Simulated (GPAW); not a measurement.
# C K-edge XANES of SiC (Moissanite, P6_3mc), part 2 of 4

How does the C K edge of SiC (Moissanite, P6_3mc) move when the bonds are compressed or stretched?

GPAW 26.7.0; X-ray absorption from dipole matrix elements to empty bands, plane-wave PAW LDA.

So far. Step 2 (The field without a hole): The mesh shows a gap of 2.20 eV, so the hole is first treated in a charged cell, without the excited electron.

## (4) Spectrum with FCH, C atom 3

The holes are 5.9 Å apart. In GPAW the data set carries the hole's charge, so charge=0 means a charged cell and charge=-1 a neutral one. The excited electron is left out and a uniform background balances the charge. After the field has converged, empty bands are computed with the density fixed and the dipole matrix elements are summed.

The absorber has 3 Si at 1.87 Å and 1 Si at 1.94 Å (distorted tetrahedral, site symmetry 3m).

xas.py

```python
import numpy as np
from ase import Atoms
from ase.parallel import parprint, paropen
from gpaw import GPAW, PW, FermiDirac, Mixer, MixerDif, setup_paths
from gpaw.test import gen
setup_paths.insert(0, '.')
gen('C', name='fch1s', xcname='LDA', corehole=(1, 0, 1), write_xml=True)
from gpaw.mpi import world
world.barrier()

atoms = Atoms('Si8C8',
    cell=[[-3.076, 0, -5.048],
     [3.076, 0, -5.048],
     [3.076, -5.32778828, 0]],
    scaled_positions=[[0.41666667, 0.08333333, 0.83333333],
     [0.41666667, 0.08333333, 0.33333333],
     [0.91666667, 0.58333333, 0.83333333],
     [0.91666667, 0.58333333, 0.33333333],
     [0.83333333, 0.16666667, 0.66666667],
     [0.83333333, 0.16666667, 0.16666667],
     [0.33333333, 0.66666667, 0.66666667],
     [0.33333333, 0.66666667, 0.16666667],
     [0.22416667, 0.89083333, 0.83333333],
     [0.22416667, 0.89083333, 0.33333333],
     [0.72416667, 0.39083333, 0.83333333],
     [0.72416667, 0.39083333, 0.33333333],
     [0.64083333, 0.97416667, 0.66666667],
     [0.64083333, 0.97416667, 0.16666667],
     [0.14083333, 0.47416667, 0.66666667],
     [0.14083333, 0.47416667, 0.16666667]],
    pbc=True)
atoms.calc = calc = GPAW(legacy_gpaw=True, mode=PW(430, force_complex_dtype=True), xc='LDA', setups={8: 'fch1s'},
    kpts={'size': (4, 4, 4), 'gamma': True}, occupations=FermiDirac(0.02),
    charge=0, mixer=Mixer(0.1, 5, 50), maxiter=150,
    convergence={'density': 0.0001, 'eigenstates': 1e-6}, txt='scf.txt')
energy = atoms.get_potential_energy() + calc.get_reference_energy()
ef = calc.get_fermi_level()
out = dict(energy=energy, fermi=ef, forces=atoms.get_forces().tolist())
parprint(f'all-electron energy {energy:.4f} eV, Fermi level {ef:.4f} eV')
ev = np.array([[calc.get_eigenvalues(k, s) for k in range(len(calc.get_ibz_k_points()))] for s in range(calc.get_number_of_spins())])
out['homo'], out['lumo'], out['counts'] = ev[ev < ef].max(), ev[ev > ef].min(), sorted(set((ev < ef).sum((0, 2)).tolist()))
out['filled'] = (ev[:, 0] < ef).sum(1).tolist()

from ase.units import Ha
from gpaw.xas import dipole_matrix_elements
nb = int(calc.get_number_of_electrons() / 2) + 101
top, nb = nb, nb + 8 + nb // 12
nscf = calc.fixed_density(kpts={'size': (5, 5, 5), 'gamma': True}, nbands=nb,
    convergence={'bands': top, 'eigenstates': 5e-3}, maxiter=60, txt='nscf.txt')
cell = atoms.cell.array
ops = [cell.T @ U.T @ np.linalg.inv(cell.T) for U in nscf.wfs.kd.symmetry.op_scc]
filled = [32]  # bands filled in the ground state, by spin
E = np.arange(-6, 34, 0.1)
fwhm = np.interp(E, [4, 25], [0.9, 3.5])
Y, X, zero, highest = 0, 0, 1e9, 1e9
for spin in range(nscf.get_number_of_spins()):
    wfs = nscf.wfs
    mine = wfs.bd.get_slice()  # this rank's bands
    A = dipole_matrix_elements(wfs.setups[8])
    eps = np.zeros((wfs.kd.nibzkpts, nb))
    d = np.zeros((3, A.shape[1], wfs.kd.nibzkpts, nb), complex)
    for kpt in wfs.kpt_u:
        if kpt.s == spin and 8 in kpt.P_ani:
            eps[kpt.k, mine] = kpt.eps_n * Ha
            d[:, :, kpt.k, mine] = (kpt.weight * wfs.nspins / 2) ** 0.5 * np.inner(A, kpt.P_ani[8])
    world.sum(eps)
    world.sum(d)
    T = np.einsum('amkn,bmkn->abkn', d, d.conj()).real
    T = sum(np.einsum('ai,ijkn,bj->abkn', R, T, R) for R in ops) / len(ops)
    empty = np.ones_like(eps, bool) & (np.arange(nb) >= filled[spin])
    zero, highest = min(zero, eps[empty].min()), min(highest, eps[:, top - 1].min())
    lines = [(eps, T, empty)] if spin == 0 else lines + [(eps, T, empty)]
for eps, T, empty in lines:
    f = np.einsum('aakn->akn', T).reshape(3, -1)
    x = eps.ravel() - zero
    w = np.interp(x, E, fwhm) / 2.35482
    g = np.exp(-0.5 * ((E[:, None] - x) / w) ** 2) / (w * (2 * np.pi) ** 0.5)
    Y = Y + (f * empty.ravel()) @ g.T
    X = X + (f * ~empty.ravel()) @ g.T
out.update(E=E.round(2).tolist(), xas=Y.tolist(), xes=X.tolist(), zero=zero, valid=highest - zero, nk=len(eps), nb=nb)
for i in range(0, len(E), 10):
    parprint(f'{E[i]:7.2f}', *(f'{v:10.3e}' for v in Y[:, i]))
import json
with paropen('out.json', 'w') as f:
    json.dump(out, f)
```

Launch:

```console
$ OMP_NUM_THREADS=1 mpirun -n 4 gpaw python xas.py
```

Numbers of over 12 decimals in the logs are rounded to 6 here.

What it wrote:

```text
Input parameters:
  convergence: {density: 0.0001,
                eigenstates: 1e-06}
  kpts: {gamma: True,
         size: (4, 4, 4)}
  maxiter: 150
  mixer: {backend: pulay,
          beta: 0.1,
          method: separate,
          nmaxold: 5,
          weight: 50}
  mode: {ecut: 430.0,
         force_complex_dtype: True,
         name: pw}
  occupations: {fixmagmom: False,
                name: fermi-dirac,
                width: 0.02}
  setups: {8: fch1s}

Initialize ...

[... PAW data sets ...]

Reference energy: -70718.634767  # eV

Spin-paired calculation

[... convergence settings ...]
Symmetries present (total): 1
  [... symmetry matrices ...]

64 k-points: 4 x 4 x 4 Monkhorst-Pack grid + [1/8,1/8,1/8]
36 k-points in the irreducible part of the Brillouin zone
       k-points in crystal coordinates                weights
   0:     0.00000000    0.00000000    0.00000000          1/64
   1:     0.00000000    0.00000000    0.25000000          2/64
   2:     0.00000000    0.00000000    0.50000000          1/64
   3:     0.00000000    0.25000000   -0.25000000          2/64
   4:     0.00000000    0.25000000    0.00000000          2/64
   5:     0.00000000    0.25000000    0.25000000          2/64
   6:     0.00000000    0.25000000    0.50000000          2/64
   7:     0.00000000    0.50000000    0.00000000          1/64
   8:     0.00000000    0.50000000    0.25000000          2/64
   9:     0.00000000    0.50000000    0.50000000          1/64
          ...
  35:     0.50000000    0.50000000    0.50000000          1/64

Wave functions: Plane wave expansion
  Cutoff energy: 430.000 eV
  Number of coefficients (min, max): 3314, 3371
  Pulay-stress correction: 0.000000 eV/Ang^3 (de/decut=0.000000)
  Using FFTW library
  Wavefunction extrapolation:
    Improved wavefunction reuse through dual PAW basis

Occupation numbers: Fermi-Dirac:
  width: 0.0200  # eV

Eigensolver
   Davidson(niter=2)

Densities:
  Coarse grid: 30*30*30 grid
  Fine grid: 60*60*60 grid
  Total Charge: 1.000000

Density mixing:
  Method: separate
  Backend: pulay
  Linear mixing parameter: 0.1
  old densities: 5
  Width of damping distribution: 1.1
  Damping of long wavelength oscillations: 50

[... Hamiltonian set-up ...]
Number of atoms: 16
Number of atomic orbitals: 64
Number of bands in calculation: 43
Number of valence electrons: 64
Bands to converge: occupied

... initialized

Initializing position-dependent things.

Density initialized from atomic densities
Creating initial wave functions:
  43 bands from LCAO basis set

             Si
                 C
               Si  C
          Si     Si
             C      C
            Si     Si
               C      C
             Si  C
               Si
                   C

Atomic positions and initial magnetic moments

Positions:
   0 Si     1.538000   -4.439824   -2.524000    ( 0.0000,  0.0000,  0.0000)
   1 Si    -0.000000   -1.775929   -2.524000    ( 0.0000,  0.0000,  0.0000)
   2 Si     1.538000   -4.439824   -7.572000    ( 0.0000,  0.0000,  0.0000)
   3 Si    -0.000000   -1.775929   -7.572000    ( 0.0000,  0.0000,  0.0000)
   4 Si     0.000000   -3.551859   -5.048000    ( 0.0000,  0.0000,  0.0000)
   5 Si    -1.538000   -0.887965   -5.048000    ( 0.0000,  0.0000,  0.0000)
   6 Si     3.076000   -3.551859   -5.048000    ( 0.0000,  0.0000,  0.0000)
[...]
13 C      1.538000   -0.887965   -8.152520    ( 0.0000,  0.0000,  0.0000)
  14 C      3.076000   -3.551859   -3.104520    ( 0.0000,  0.0000,  0.0000)
  15 C      1.538000   -0.887965   -3.104520    ( 0.0000,  0.0000,  0.0000)

Unit cell:
           periodic     x           y           z      points  spacing
  1. axis:    yes   -3.076000    0.000000   -5.048000    30     0.1571
  2. axis:    yes    3.076000    0.000000   -5.048000    30     0.1571
  3. axis:    yes    3.076000   -5.327788    0.000000    30     0.1776

  Lengths:   5.911352   5.911352   6.152000
  Angles:   74.919413 105.080587  62.712101

Effective grid spacing dv^(1/3) = 0.1830

iter:   1  -176.701158
iter:   2  -168.163166   -1.39  -0.56
iter:   3  -157.496921   -0.51  -0.64
iter:   4  -157.504470   -1.52  -1.09
iter:   5  -157.336788   -2.06  -1.21
iter:   6  -157.385484   -1.55  -1.47
iter:   7  -157.106286   -2.02  -1.57
iter:   8  -157.106216   -3.37  -2.26
iter:   9  -157.098223c  -3.69  -2.26
iter:  10  -157.097809c  -4.48  -2.78
iter:  11  -157.098172c  -4.33  -2.95
iter:  12  -157.097523c  -4.53  -2.85
iter:  13  -157.097490c  -6.46c -3.50
iter:  14  -157.097483c  -6.03c -3.68
iter:  15  -157.097475c  -6.64c -3.75
iter:  16  -157.097475c  -7.27c -4.07c

Converged after 16 iterations.

Dipole moment: (-8.956062, -0.115744, -10.886451) |e|*Ang

Energy contributions relative to reference atoms: (reference = -70718.634767)

Kinetic:        +96.991602
Potential:     -103.754373
External:        +0.000000
XC:            -150.174164
Entropy (-ST):   -0.000000
Local:           -0.160539
SIC:             +0.000000
--------------------------
Free energy:   -157.097475
Extrapolated:  -157.097475

Showing only first 2 kpts
 Kpt  Band  Eigenvalues  Occupancy
  0    30      8.00791    2.00000
  0    31      8.14818    2.00000
  0    32     10.68448    0.00000
  0    33     10.98361    0.00000

  1    30      7.85489    2.00000
  1    31      7.99328    2.00000
  1    32     11.09500    0.00000
[...]
Fermi level: 8.72574

Gap: 2.536 eV
Transition (v -> c):
  (s=0, k=0, n=31, [0.00, 0.00, 0.00]) -> (s=0, k=0, n=32, [0.00, 0.00, 0.00])
No difference between direct/indirect transitions

Forces in eV/Ang:
  0 Si    0.00000   -0.28850   -0.58119
  1 Si   -0.08465    0.20236    0.49975
  2 Si    0.00000   -0.15662    0.90430
  3 Si    0.08466    0.20236    0.49975
  4 Si    0.89468    0.41279    1.12025
  5 Si   -0.00000    0.09576    0.91092
  6 Si   -0.89469    0.41280    1.12025
[...]
13 C    -0.00000    0.21253   -0.17601
 14 C     0.11267   -0.24971   -0.61290
 15 C    -0.00000    0.33936   -1.12445
Scalar-relativistic atomic LDA calculation for C (Carbon, Z=6)
Core hole in 1s state (1s occupation: 1.0)
300 radial gridpoints.
|------------------------------------------------|
|------------------------------------------------|
[... the atom generator's iteration count ...]

Energy contributions:
-------------------------
Kinetic:      +26.191319
XC:            -3.250568
Potential:    -49.301465
-------------------------
Total:        -26.360713

state      eigenvalue         ekin         rmax
-----------------------------------------------
1s^1.0 :   -12.242791    17.075241        0.169
2s^2.0 :    -1.088966     2.357774        1.067
2p^2.0 :    -0.788324     2.200265        0.916
-----------------------------------------------
(units: Bohr and Hartree)

Generating PAW setup
Kinetic energy of the core from tauc = 17.083225
Cutoffs:
rc(s)=1.200
rc(p)=1.200
rc(d)=1.200
rc(vbar)=1.080
rc(comp)=1.200
rc(nct)=1.200

Kinetic energy of the core states: 17.075241
Charge: 1.0
Core electrons: 1.0
Valence electrons: 4.0
Pseudo-core charge: 0.009839
Shape function alpha=6.944
Pseudo-electron charge 3.948111
state    eigenvalue         norm
--------------------------------
2s(2) :    -1.088966     1.079442
*s    :    -0.088966
2p(2) :    -0.788324     0.889693
*p    :     0.211676
*d    :     0.000000
--------------------------------

Diagonalizing with gridspacing h=0.050

state   all-electron     PAW
-------------------------------
2s:      -1.088966    -1.089850
2p:      -0.788324    -0.789871
*d:                   -0.068511
*f:                   -0.014334
-------------------------------
all-electron energy -70875.7322 eV, Fermi level 8.7257 eV
[...]
31.00  1.567e-04  1.581e-04  1.100e-04
  32.00  1.188e-04  1.192e-04  8.937e-05
  33.00  7.797e-05  7.852e-05  6.440e-05
```

Wall time 3.2 min (4 MPI ranks of Arm Neoverse V1, shared host); peak memory 0.52 GiB.

The C K spectrum, C atom 3, full core hole (charged cell) (energy from the lowest empty level; intensity scaled to a mean of 1 over the first 20 eV; polarised curves are means over the symmetry-equivalent atoms):

```
E (eV)  isotropic  ε ⊥ c  ε ∥ c
  -2.0       0.00   0.00   0.00
  -1.5       0.00   0.00   0.00
  -1.0       0.00   0.00   0.00
  -0.5       0.01   0.01   0.01
   0.0       0.10   0.10   0.11
   0.5       0.39   0.40   0.37
   1.0       0.79   0.80   0.77
   1.5       1.00   0.99   1.00
   2.0       1.00   0.93   1.14
   2.5       1.08   1.04   1.15
   3.0       1.47   1.52   1.38
   3.5       1.56   1.47   1.75
   4.0       1.58   1.35   2.04
   4.5       1.79   1.67   2.02
   5.0       1.90   1.98   1.75
   5.5       1.91   2.06   1.63
   6.0       1.90   1.94   1.83
   6.5       1.97   1.86   2.17
   7.0       1.96   1.81   2.26
   7.5       1.83   1.78   1.92
   8.0       1.61   1.72   1.41
   8.5       1.30   1.46   0.99
   9.0       0.99   1.12   0.73
   9.5       0.81   0.90   0.61
  10.0       0.73   0.79   0.60
  10.5       0.68   0.70   0.64
  11.0       0.61   0.59   0.64
  11.5       0.52   0.49   0.57
  12.0       0.46   0.43   0.51
  12.5       0.45   0.42   0.49
  13.0       0.46   0.44   0.51
  13.5       0.46   0.43   0.54
  14.0       0.46   0.40   0.57
  14.5       0.46   0.38   0.61
  15.0       0.50   0.42   0.65
  15.5       0.58   0.52   0.69
  16.0       0.68   0.64   0.74
  16.5       0.76   0.76   0.76
  17.0       0.81   0.84   0.76
  17.5       0.83   0.88   0.73
  18.0       0.82   0.89   0.69
  18.5       0.80   0.87   0.66
  19.0       0.78   0.84   0.65
  19.5       0.77   0.82   0.66
  20.0       0.76   0.80   0.67
  20.5       0.76   0.79   0.68
  21.0       0.75   0.79   0.69
  21.5       0.75   0.78   0.69
  22.0       0.73   0.76   0.67
  22.5       0.70   0.73   0.65
  23.0       0.66   0.68   0.62
  23.5       0.62   0.63   0.59
  24.0       0.58   0.58   0.58
  24.5       0.55   0.53   0.58
  25.0       0.54   0.51   0.60
  25.5       0.54   0.50   0.62
  26.0       0.56   0.51   0.65
```

Main maxima below 24 eV (height): 3.3 eV (1.58), 6.7 eV (1.98) and 17.5 eV (0.83). A K edge sees empty p states on the absorber.

The hole costs E(hole) − E(ground) = 276.57 eV, and the lowest empty level of the hole cell on the spectrum's mesh lies at 10.68 eV, which puts the zero at 287.26 eV. One term is added: -6.67 eV, since the hole is spin-paired here and a spin-polarised one costs that much less in the free atom (computed apart). The photon energy is then 280.59 eV. The functional and the charged cell's background leave an error in such absolute values: in the free atom LDA prices this hole 2.9 eV below PBE (computed apart), and PBE is itself good to a few eV.

## (5) Supercell without a hole, the energy reference

The cell changes for the next run, so it gets a reference energy of its own.

The cell differs from the one that the last finished run ended in (a 5.911 → 5.791 Å, b 5.911 → 5.791 Å, c 6.152 → 6.026 Å).

scf.py

```python
import numpy as np
from ase import Atoms
from ase.parallel import parprint, paropen
from gpaw import GPAW, PW, FermiDirac, Mixer, MixerDif, setup_paths
from gpaw.test import gen
setup_paths.insert(0, '.')
gen('C', name='nch1s', xcname='LDA', corehole=(1, 0, 0), write_xml=True)
from gpaw.mpi import world
world.barrier()

atoms = Atoms('Si8C8',
    cell=[[-3.01320687, 0, -4.94495068],
     [3.01320687, 0, -4.94495068],
     [3.01320687, -5.21902739, 0]],
    scaled_positions=[[0.41666667, 0.08333333, 0.83333333],
     [0.41666667, 0.08333333, 0.33333333],
     [0.91666667, 0.58333333, 0.83333333],
     [0.91666667, 0.58333333, 0.33333333],
     [0.83333333, 0.16666667, 0.66666667],
     [0.83333333, 0.16666667, 0.16666667],
     [0.33333333, 0.66666667, 0.66666667],
     [0.33333333, 0.66666667, 0.16666667],
     [0.22416667, 0.89083333, 0.83333333],
     [0.22416667, 0.89083333, 0.33333333],
     [0.72416667, 0.39083333, 0.83333333],
     [0.72416667, 0.39083333, 0.33333333],
     [0.64083333, 0.97416667, 0.66666667],
     [0.64083333, 0.97416667, 0.16666667],
     [0.14083333, 0.47416667, 0.66666667],
     [0.14083333, 0.47416667, 0.16666667]],
    pbc=True)
atoms.calc = calc = GPAW(legacy_gpaw=True, mode=PW(430, force_complex_dtype=True), xc='LDA', setups={8: 'nch1s'},
    kpts={'size': (4, 4, 4), 'gamma': True}, occupations=FermiDirac(0.02),
    charge=0, mixer=Mixer(0.1, 5, 50), maxiter=150,
    convergence={'density': 0.0001, 'eigenstates': 1e-6}, txt='scf.txt')
energy = atoms.get_potential_energy() + calc.get_reference_energy()
ef = calc.get_fermi_level()
out = dict(energy=energy, fermi=ef, forces=atoms.get_forces().tolist())
parprint(f'all-electron energy {energy:.4f} eV, Fermi level {ef:.4f} eV')
ev = np.array([[calc.get_eigenvalues(k, s) for k in range(len(calc.get_ibz_k_points()))] for s in range(calc.get_number_of_spins())])
out['homo'], out['lumo'], out['counts'] = ev[ev < ef].max(), ev[ev > ef].min(), sorted(set((ev < ef).sum((0, 2)).tolist()))
out['filled'] = (ev[:, 0] < ef).sum(1).tolist()
import json
with paropen('out.json', 'w') as f:
    json.dump(out, f)
```

Launch:

```console
$ OMP_NUM_THREADS=1 mpirun -n 4 gpaw python scf.py
```

What it wrote:

```text
Input parameters:
  convergence: {density: 0.0001,
                eigenstates: 1e-06}
  kpts: {gamma: True,
         size: (4, 4, 4)}
  maxiter: 150
  mixer: {backend: pulay,
          beta: 0.1,
          method: separate,
          nmaxold: 5,
          weight: 50}
  mode: {ecut: 430.0,
         force_complex_dtype: True,
         name: pw}
  occupations: {fixmagmom: False,
                name: fermi-dirac,
[...]
--------------------------------
2s(2) :    -0.501207     1.045313
*s    :     0.498793
2p(2) :    -0.198967     0.954320
*p    :     0.801033
*d    :     0.000000
--------------------------------

Diagonalizing with gridspacing h=0.050

state   all-electron     PAW
-------------------------------
2s:      -0.501207    -0.501829
2p:      -0.198967    -0.199729
*d:                    0.045938
*f:                    0.074849
-------------------------------
all-electron energy -71152.0008 eV, Fermi level 9.7848 eV
[key lines of the parts left out:]
Converged after 19 iterations.
Dipole moment: (-9.056251, -0.000013, -10.518130) |e|*Ang
Free energy:   -131.875012
Fermi level: 9.78483
```

Wall time 50 s (4 MPI ranks); peak memory 0.27 GiB.

Reference energy: -71152.001 eV with the cores included.

## (6) Spectrum with FCH, C atom 3

Shorter bonds are expected to push antibonding states and scattering resonances up, and longer ones down; the cell is scaled to test that.

Changed against the first core-hole run: volume scale from 1 to 0.94.

xas.py: that of step 4 with these lines changed.

```diff
@@ -11,5 +11,5 @@
 atoms = Atoms('Si8C8',
-    cell=[[-3.076, 0, -5.048],
-     [3.076, 0, -5.048],
-     [3.076, -5.32778828, 0]],
+    cell=[[-3.01320687, 0, -4.94495068],
+     [3.01320687, 0, -4.94495068],
+     [3.01320687, -5.21902739, 0]],
     scaled_positions=[[0.41666667, 0.08333333, 0.83333333],
@@ -45,3 +45,3 @@
 from gpaw.xas import dipole_matrix_elements
-nb = int(calc.get_number_of_electrons() / 2) + 101
+nb = int(calc.get_number_of_electrons() / 2) + 95
 top, nb = nb, nb + 8 + nb // 12
```

Launch:

```console
$ OMP_NUM_THREADS=1 mpirun -n 4 gpaw python xas.py
```

What it wrote:

```text
Input parameters:
  convergence: {density: 0.0001,
                eigenstates: 1e-06}
  kpts: {gamma: True,
         size: (4, 4, 4)}
  maxiter: 150
  mixer: {backend: pulay,
          beta: 0.1,
          method: separate,
          nmaxold: 5,
          weight: 50}
  mode: {ecut: 430.0,
         force_complex_dtype: True,
         name: pw}
  occupations: {fixmagmom: False,
                name: fermi-dirac,
[...]
*p    :     0.211676
*d    :     0.000000
--------------------------------

Diagonalizing with gridspacing h=0.050

state   all-electron     PAW
-------------------------------
2s:      -1.088966    -1.089850
2p:      -0.788324    -0.789871
*d:                   -0.068511
*f:                   -0.014334
-------------------------------
all-electron energy -70876.3820 eV, Fermi level 9.4402 eV
[...]
32.00  1.419e-04  1.438e-04  9.795e-05
  33.00  9.350e-05  9.528e-05  6.530e-05
[key lines of the parts left out:]
Converged after 16 iterations.
Dipole moment: (-8.741009, -0.137152, -10.521508) |e|*Ang
Free energy:   -157.747210
Fermi level: 9.44021
```

Run time: 2.8 min. Hardware: 4 MPI ranks; peak memory 0.5 GiB; 11 min of CPU time.

```
E (eV)  first run  this run
  -2.0       0.00      0.00
  -1.0       0.00      0.00
   0.0       0.10      0.06
   1.0       0.79      0.61
   2.0       1.00      0.95
   3.0       1.47      1.06
   4.0       1.58      1.41
   5.0       1.90      1.63
   6.0       1.90      1.85
   7.0       1.96      2.04
   8.0       1.61      1.93
   9.0       0.99      1.47
  10.0       0.73      0.93
  11.0       0.61      0.75
  12.0       0.46      0.58
  13.0       0.46      0.47
  14.0       0.46      0.47
  15.0       0.50      0.45
  16.0       0.68      0.51
  17.0       0.81      0.69
  18.0       0.82      0.83
  19.0       0.78      0.86
  20.0       0.76      0.82
  21.0       0.75      0.78
  22.0       0.73      0.76
  23.0       0.66      0.74
  24.0       0.58      0.68
  25.0       0.54      0.61
```

Against the first run the r.m.s. difference is 17 %. A shift of +0.6 eV leaves 8 %. The highest intensity below 16 eV goes from 6.7 eV (1.98) to 7.3 eV (2.08).

The photon energy of the zero moves by -0.27 eV.

[end of part 2 of 4]

[Banner, clock and machine lines of the logs are left out without a mark of their own.]

[Logs are printed without paths, hosts, clocks, repeated set-up lines and the standing remarks that a program may print on its own settings, such as how far it seeks lower states.]

[Hosts, paths, dates, database ids (printed as entryN), source tags and the programs' standing remarks are cut or masked in the printed files.]

[Lists of maxima count a maximum above −3 eV only where it reaches 4 % of the highest in the window and stands out from its surroundings by 2 % of it (1.5 % where it reaches 55 %); shoulders and weaker maxima are passed over, and of the rest the first, up to two pre-edge ones and the few strongest are named.]
